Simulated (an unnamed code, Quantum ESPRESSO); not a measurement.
# From contact to tunnelling: a Al chain with one bond drawn out, part 2 of 5

Aim: how the conductance falls as the barrier grows, for a Al chain with one bond drawn out.

Quantum ESPRESSO 7.5; plane-wave DFT, PBE, GBRV ultrasoft pseudopotentials; cross-check by the unnamed code with PAW datasets.

So far. Step 2 (SCF with pw.x, 0.5 Å): The run needed 26 iterations to bring the estimated error under 1e-07 Ry; the largest force on any atom, held or free, is 1.76 eV/Å.

## Step 3: Transmission with pwcond.x, 0.5 Å

Level of this step: transmission by pwcond, lead and junction from one cell; plane-wave DFT, PBE, GBRV ultrasoft pseudopotentials (Quantum ESPRESSO).

prefixt takes both regions from one run: the lead from 0 to bdl, the scattering region from bdl to bds (units of alat). ikind = 1 puts the same lead on both sides. The program's T_tot counts both spins in a run without spin; the tables below give T per spin.

j0.cond.in

```
&inputcond
  outdir = './out'
  prefixt = 'j0.scf'
  tran_file = 'j0.cond.dat'
  bdl = 0.6400000000
  bds = 3.9066666667
  ikind = 1
  ewind = 4.0
  epsproj = 1e-05
  nz1 = 7
  energy0 = 2.0
  denergy = -0.1
/
1
  0.00000000 0.00000000 1.00000000
41
```

Launch:

```bash
$ OMP_NUM_THREADS=1 mpirun -n 4 pwcond.x -in j0.cond.in > j0.cond.out
```

Output:

```text
[banner, memory and clock lines left out]
Program PWCOND v.7.5 starts

          URL

     ./out/j0.scf.save/

     IMPORTANT: XC functional enforced from input :
     Exchange-correlation= PBE
                           (   1   4   3   4   0   0   0)
     Any further DFT definition will be discarded
     Please, verify this is what you really want

     negative rho (up, down):  8.172E-06 0.000E+00
     Reading collected, re-writing distributed wavefunctions

===== INPUT FILE containing all the regions =====

     GEOMETRY:

     lattice parameter (alat)  =      14.1729  a.u.
     the volume                =   11122.0988 (a.u.)^3
     the cross section         =     200.8724 (a.u.)^2
     l of the unit cell        =       3.9067 (alat)
     number of atoms/cell      =           12
     number of atomic types    =            1

     crystal axes: (cart. coord. in units of alat)
               a(1) = (  1.0000  0.0000  0.0000 )
               a(2) = (  0.0000  1.0000  0.0000 )
               a(3) = (  0.0000  0.0000  3.9067 )

   Cartesian axes

     site n.     atom                  positions (alat units)
          1        Al     tau(  1)=(  0.5000  0.5000  3.9067  )
          2        Al     tau(  2)=(  0.5000  0.5000  0.3200  )
          3        Al     tau(  3)=(  0.5000  0.5000  0.6400  )
          4        Al     tau(  4)=(  0.5000  0.5000  0.9600  )
          5        Al     tau(  5)=(  0.5000  0.5000  1.2800  )
          6        Al     tau(  6)=(  0.5000  0.5000  1.6000  )
          7        Al     tau(  7)=(  0.5000  0.5000  1.9867  )
          8        Al     tau(  8)=(  0.5000  0.5000  2.3067  )
          9        Al     tau(  9)=(  0.5000  0.5000  2.6267  )
         10        Al     tau( 10)=(  0.5000  0.5000  2.9467  )
         11        Al     tau( 11)=(  0.5000  0.5000  3.2667  )
         12        Al     tau( 12)=(  0.5000  0.5000  3.5867  )

     nr1s                      =           54
     nr2s                      =           54
     nr3s                      =          216
     nr1sx                     =           54
     nr2sx                     =           54
     nr3sx                     =          216
     nr1                       =           60
     nr2                       =           60
     nr3                       =          240
     nr1x                      =           60
     nr2x                      =           60
     nr3x                      =          240

 _______________________________
  Radii of nonlocal spheres:

     type       ibeta     ang. mom.          radius (alat units)
       Al         1         0                    0.1354
       Al         2         1                    0.1354
       Al         3         2                    0.1354
----- General information -----

--- T calc. with identical leads (ikind=1) ---

     nrx                       =           54
     nry                       =           54
     nz1                       =            7

     energy0               =         2.0E+00
     denergy               =        -1.0E-01
     nenergy               =         41
     ecut2d                =         3.4E+01
     ewind                 =         4.0E+00
     epsproj               =         1.0E-05

     number of k_|| points=    1
                       cryst. coord.
        k(    1) = (   0.0000000   0.0000000), wk =   1.0000000
----- Information about left/right lead -----

     nocros                   =            9
     noins                    =            9
     norb                     =           27
     norbf                    =           99
     nrz                      =           35

      iorb      type   ibeta   ang. mom.   m       position (alat)
        1        1       1        0        1   taunew(   1)=(  0.5000  0.5000  0.0000)
        2        1       2        1        1   taunew(   2)=(  0.5000  0.5000  0.0000)
        3        1       2        1        2   taunew(   3)=(  0.5000  0.5000  0.0000)
        4        1       2        1        3   taunew(   4)=(  0.5000  0.5000  0.0000)
        5        1       3        2        1   taunew(   5)=(  0.5000  0.5000  0.0000)
        6        1       3        2        2   taunew(   6)=(  0.5000  0.5000  0.0000)
        7        1       3        2        3   taunew(   7)=(  0.5000  0.5000  0.0000)
        8        1       3        2        4   taunew(   8)=(  0.5000  0.5000  0.0000)
        9        1       3        2        5   taunew(   9)=(  0.5000  0.5000  0.0000)
       10        1       1        0        1   taunew(  10)=(  0.5000  0.5000  0.3200)
       11        1       2        1        1   taunew(  11)=(  0.5000  0.5000  0.3200)
       12        1       2        1        2   taunew(  12)=(  0.5000  0.5000  0.3200)
       13        1       2        1        3   taunew(  13)=(  0.5000  0.5000  0.3200)
       14        1       3        2        1   taunew(  14)=(  0.5000  0.5000  0.3200)
       15        1       3        2        2   taunew(  15)=(  0.5000  0.5000  0.3200)
       16        1       3        2        3   taunew(  16)=(  0.5000  0.5000  0.3200)
       17        1       3        2        4   taunew(  17)=(  0.5000  0.5000  0.3200)
       18        1       3        2        5   taunew(  18)=(  0.5000  0.5000  0.3200)
       19        1       1        0        1   taunew(  19)=(  0.5000  0.5000  0.6400)
       20        1       2        1        1   taunew(  20)=(  0.5000  0.5000  0.6400)
       21        1       2        1        2   taunew(  21)=(  0.5000  0.5000  0.6400)
       22        1       2        1        3   taunew(  22)=(  0.5000  0.5000  0.6400)
       23        1       3        2        1   taunew(  23)=(  0.5000  0.5000  0.6400)
       24        1       3        2        2   taunew(  24)=(  0.5000  0.5000  0.6400)
       25        1       3        2        3   taunew(  25)=(  0.5000  0.5000  0.6400)
       26        1       3        2        4   taunew(  26)=(  0.5000  0.5000  0.6400)
       27        1       3        2        5   taunew(  27)=(  0.5000  0.5000  0.6400)
    k slab    z(k)  z(k+1)     crossing(iorb=1,norb)
    1   0.0000 0.0183 0.0183   111111111000000000000000000
    2   0.0183 0.0366 0.0183   111111111000000000000000000
    3   0.0366 0.0549 0.0183   111111111000000000000000000
    4   0.0549 0.0731 0.0183   111111111000000000000000000
    5   0.0731 0.0914 0.0183   111111111000000000000000000
    6   0.0914 0.1097 0.0183   111111111000000000000000000
    7   0.1097 0.1280 0.0183   111111111000000000000000000
    8   0.1280 0.1463 0.0183   111111111000000000000000000
    9   0.1463 0.1646 0.0183   000000000000000000000000000
   10   0.1646 0.1829 0.0183   000000000000000000000000000
[...]
87        1       3        2        2   taunew(  87)=(  0.5000  0.5000  2.9467)
       88        1       3        2        3   taunew(  88)=(  0.5000  0.5000  2.9467)
       89        1       3        2        4   taunew(  89)=(  0.5000  0.5000  2.9467)
       90        1       3        2        5   taunew(  90)=(  0.5000  0.5000  2.9467)
       91        1       1        0        1   taunew(  91)=(  0.5000  0.5000  3.2667)
       92        1       2        1        1   taunew(  92)=(  0.5000  0.5000  3.2667)
       93        1       2        1        2   taunew(  93)=(  0.5000  0.5000  3.2667)
       94        1       2        1        3   taunew(  94)=(  0.5000  0.5000  3.2667)
       95        1       3        2        1   taunew(  95)=(  0.5000  0.5000  3.2667)
       96        1       3        2        2   taunew(  96)=(  0.5000  0.5000  3.2667)
       97        1       3        2        3   taunew(  97)=(  0.5000  0.5000  3.2667)
       98        1       3        2        4   taunew(  98)=(  0.5000  0.5000  3.2667)
       99        1       3        2        5   taunew(  99)=(  0.5000  0.5000  3.2667)
 ngper, shell number =          545          70
 ngper, n2d =          545         121
---  E-Ef =    2.0000000  k =    0.0000000   0.0000000
---  ie =          1  ik =          1
 Nchannels of the left tip =            3
 Right moving states:
   k1(2pi/a)   k2(2pi/a)   E-Ef (eV)
   0.1563343   0.0000066   2.0000000
  -0.3736480   0.0000023   2.0000000
  -0.3736480   0.0000023   2.0000000
 Left moving states:
   k1(2pi/a)   k2(2pi/a)   E-Ef (eV)
  -0.1563344   0.0000066   2.0000000
   0.3736480   0.0000023   2.0000000
   0.3736480   0.0000023   2.0000000

 to transmit
 Band j to band i transmissions and reflections:
    j         i     |T_ij|^2    |R_ij|^2

    1 -->     1     0.73688     0.26312
    1 -->     2     0.00000     0.00000
    1 -->     3     0.00000     0.00000
   Total T_j, R_j =    0.73688  0.26312

    2 -->     1     0.00000     0.00000
    2 -->     2     0.83580     0.02543
    2 -->     3     0.00000     0.13877
   Total T_j, R_j =    0.83580  0.16420

    3 -->     1     0.00000     0.00000
    3 -->     2     0.00000     0.13877
    3 -->     3     0.83580     0.02543
   Total T_j, R_j =    0.83580  0.16420

E-Ef(ev), T(x2 spins) =    2.0000000   4.8169767
---  E-Ef =    1.9000000  k =    0.0000000   0.0000000
---  ie =          2  ik =          1
 Nchannels of the left tip =            3
 Right moving states:
   k1(2pi/a)   k2(2pi/a)   E-Ef (eV)
   0.1472915   0.0000066   1.9000000
  -0.3869064   0.0000024   1.9000000
  -0.3869064   0.0000024   1.9000000
 Left moving states:
   k1(2pi/a)   k2(2pi/a)   E-Ef (eV)
  -0.1472915   0.0000066   1.9000000
   0.3869064   0.0000024   1.9000000
   0.3869064   0.0000024   1.9000000

 to transmit
 Band j to band i transmissions and reflections:
    j         i     |T_ij|^2    |R_ij|^2

    1 -->     1     0.72169     0.27831
    1 -->     2     0.00000     0.00000
    1 -->     3     0.00000     0.00000
   Total T_j, R_j =    0.72169  0.27831

    2 -->     1     0.00000     0.00000
    2 -->     2     0.83167     0.01607
    2 -->     3     0.00000     0.15225
   Total T_j, R_j =    0.83167  0.16833

    3 -->     1     0.00000     0.00000
    3 -->     2     0.00000     0.15225
    3 -->     3     0.83167     0.01607
   Total T_j, R_j =    0.83167  0.16833

E-Ef(ev), T(x2 spins) =    1.9000000   4.7700641
---  E-Ef =    1.8000000  k =    0.0000000   0.0000000
---  ie =          3  ik =          1
 Nchannels of the left tip =            3
 Right moving states:
   k1(2pi/a)   k2(2pi/a)   E-Ef (eV)
   0.1380687   0.0000066   1.8000000
  -0.4004532   0.0000024   1.8000000
  -0.4004532   0.0000024   1.8000000
 Left moving states:
   k1(2pi/a)   k2(2pi/a)   E-Ef (eV)
  -0.1380687   0.0000066   1.8000000
   0.4004532   0.0000024   1.8000000
   0.4004532   0.0000024   1.8000000

 to transmit
 Band j to band i transmissions and reflections:
    j         i     |T_ij|^2    |R_ij|^2

    1 -->     1     0.70379     0.29621
    1 -->     2     0.00000     0.00000
    1 -->     3     0.00000     0.00000
   Total T_j, R_j =    0.70379  0.29621

    2 -->     1     0.00000     0.00000
    2 -->     2     0.82635     0.00896
    2 -->     3     0.00000     0.16469
   Total T_j, R_j =    0.82635  0.17365

    3 -->     1     0.00000     0.00000
    3 -->     2     0.00000     0.16469
    3 -->     3     0.82635     0.00896
   Total T_j, R_j =    0.82635  0.17365

E-Ef(ev), T(x2 spins) =    1.8000000   4.7129676
[... further energies and points left out ...]
---  E-Ef =   -1.8000000  k =    0.0000000   0.0000000
---  ie =         39  ik =          1
 Nchannels of the left tip =            1
 Right moving states:
   k1(2pi/a)   k2(2pi/a)   E-Ef (eV)
  -0.1036417   0.0000067  -1.8000000
 Left moving states:
   k1(2pi/a)   k2(2pi/a)   E-Ef (eV)
   0.1036417   0.0000067  -1.8000000

 to transmit
 Band j to band i transmissions and reflections:
    j         i     |T_ij|^2    |R_ij|^2

    1 -->     1     0.96488     0.03512
   Total T_j, R_j =    0.96488  0.03512

E-Ef(ev), T(x2 spins) =   -1.8000000   1.9297600
---  E-Ef =   -1.9000000  k =    0.0000000   0.0000000
---  ie =         40  ik =          1
 Nchannels of the left tip =            1
 Right moving states:
   k1(2pi/a)   k2(2pi/a)   E-Ef (eV)
  -0.1162633   0.0000067  -1.9000000
 Left moving states:
   k1(2pi/a)   k2(2pi/a)   E-Ef (eV)
   0.1162633   0.0000067  -1.9000000

 to transmit
 Band j to band i transmissions and reflections:
    j         i     |T_ij|^2    |R_ij|^2

    1 -->     1     0.95599     0.04401
   Total T_j, R_j =    0.95599  0.04401

E-Ef(ev), T(x2 spins) =   -1.9000000   1.9119842
---  E-Ef =   -2.0000000  k =    0.0000000   0.0000000
---  ie =         41  ik =          1
 Nchannels of the left tip =            1
 Right moving states:
   k1(2pi/a)   k2(2pi/a)   E-Ef (eV)
  -0.1284884   0.0000067  -2.0000000
 Left moving states:
   k1(2pi/a)   k2(2pi/a)   E-Ef (eV)
   0.1284884   0.0000067  -2.0000000

 to transmit
 Band j to band i transmissions and reflections:
    j         i     |T_ij|^2    |R_ij|^2

    1 -->     1     0.94666     0.05334
   Total T_j, R_j =    0.94666  0.05334

E-Ef(ev), T(x2 spins) =   -2.0000000   1.8933248
   T_tot     2.00000      0.48170E+01
   T_tot     1.90000      0.47701E+01
   T_tot     1.80000      0.47130E+01
   T_tot     1.70000      0.46419E+01
   T_tot     1.60000      0.45532E+01
   T_tot     1.50000      0.44441E+01
   T_tot     1.40000      0.43130E+01
   T_tot     1.30000      0.41584E+01
   T_tot     1.20000      0.39658E+01
   T_tot     1.10000      0.38175E+01
   T_tot     1.00000      0.35584E+01
   T_tot     0.90000      0.31934E+01
   T_tot     0.80000      0.30152E+01
   T_tot     0.70000      0.30422E+01
   T_tot     0.60000      0.30627E+01
   T_tot     0.50000      0.30756E+01
   T_tot     0.40000      0.31007E+01
   T_tot     0.30000      0.31738E+01
   T_tot     0.20000      0.33218E+01
   T_tot     0.10000      0.35212E+01
   T_tot    -0.00000      0.36619E+01
   T_tot    -0.10000      0.35891E+01
   T_tot    -0.20000      0.32425E+01
   T_tot    -0.30000      0.27154E+01
   T_tot    -0.40000      0.00000E+00
   T_tot    -0.50000      0.00000E+00
   T_tot    -0.60000      0.00000E+00
   T_tot    -0.70000      0.00000E+00
   T_tot    -0.80000      0.00000E+00
   T_tot    -0.90000      0.00000E+00
   T_tot    -1.00000      0.00000E+00
   T_tot    -1.10000      0.00000E+00
   T_tot    -1.20000      0.00000E+00
   T_tot    -1.30000      0.00000E+00
   T_tot    -1.40000      0.19798E+01
   T_tot    -1.50000      0.19716E+01
   T_tot    -1.60000      0.19601E+01
   T_tot    -1.70000      0.19460E+01
   T_tot    -1.80000      0.19298E+01
   T_tot    -1.90000      0.19120E+01
   T_tot    -2.00000      0.18933E+01

Note: The following floating-point exceptions are signalling: IEEE_UNDERFLOW_FLAG
Note: The following floating-point exceptions are signalling: IEEE_UNDERFLOW_FLAG
Note: The following floating-point exceptions are signalling: IEEE_UNDERFLOW_FLAG
Note: The following floating-point exceptions are signalling: IEEE_UNDERFLOW_FLAG
```

This step gave:

| Item | Value |
| --- | --- |
| lead channels at the Fermi level, one spin | 2 |
| transmission at the Fermi level, one spin | 1.831 |
| conductance | 1.831 G₀ |

Per spin. The open channels by energy, zero at the Fermi level:

energy (eV), open channels and a bar:
```
    -2.00       1.00 ##########
    -1.90       1.00 ##########
    -1.70       1.00 ##########
    -1.60       1.00 ##########
    -1.40       1.00 ##########
    -1.30       0.00 
    -1.20       0.00 
    -1.00       0.00 
    -0.90       0.00 
    -0.80       0.00 
    -0.60       0.00 
    -0.50       0.00 
    -0.30       2.00 ####################
    -0.20       2.00 ####################
    -0.10       2.00 ####################
     0.00       2.00 ####################
     0.10       2.00 ####################
     0.20       2.00 ####################
     0.30       2.00 ####################
     0.50       2.00 ####################
     0.60       2.00 ####################
     0.80       2.00 ####################
     0.90       3.00 ##############################
     1.00       3.00 ##############################
     1.20       3.00 ##############################
     1.30       3.00 ##############################
     1.40       3.00 ##############################
     1.60       3.00 ##############################
     1.70       3.00 ##############################
     1.90       3.00 ##############################
     2.00       3.00 ##############################
```

Per spin. Table of transmission by energy, zero at the Fermi level:

```csv
energy (eV),transmission
-2.00,0.947
-1.80,0.965
-1.60,0.980
-1.40,0.990
-1.20,0
-1.00,0
-0.90,0
-0.70,0
-0.50,0
-0.30,1.36
-0.10,1.79
0.00,1.83
0.10,1.76
0.30,1.59
0.50,1.54
0.70,1.52
0.90,1.60
1.00,1.78
1.20,1.98
1.40,2.16
1.60,2.28
1.80,2.36
2.00,2.41
```

(Continued in part 3 of 5.)

[Logs are printed without paths, hosts, clocks, repeated set-up lines and the standing remarks that a program may print on its own settings, such as how far it seeks lower states.]

[Hosts, paths, dates, database ids (printed as entryN), source tags and the programs' standing remarks are cut or masked in the printed files.]

[Maps of the electrostatic potential energy from the unnamed code leave out the sawtooth potential of an applied field or a dipole correction, so their vacuum need not be flat; planar profiles and work functions include it.]
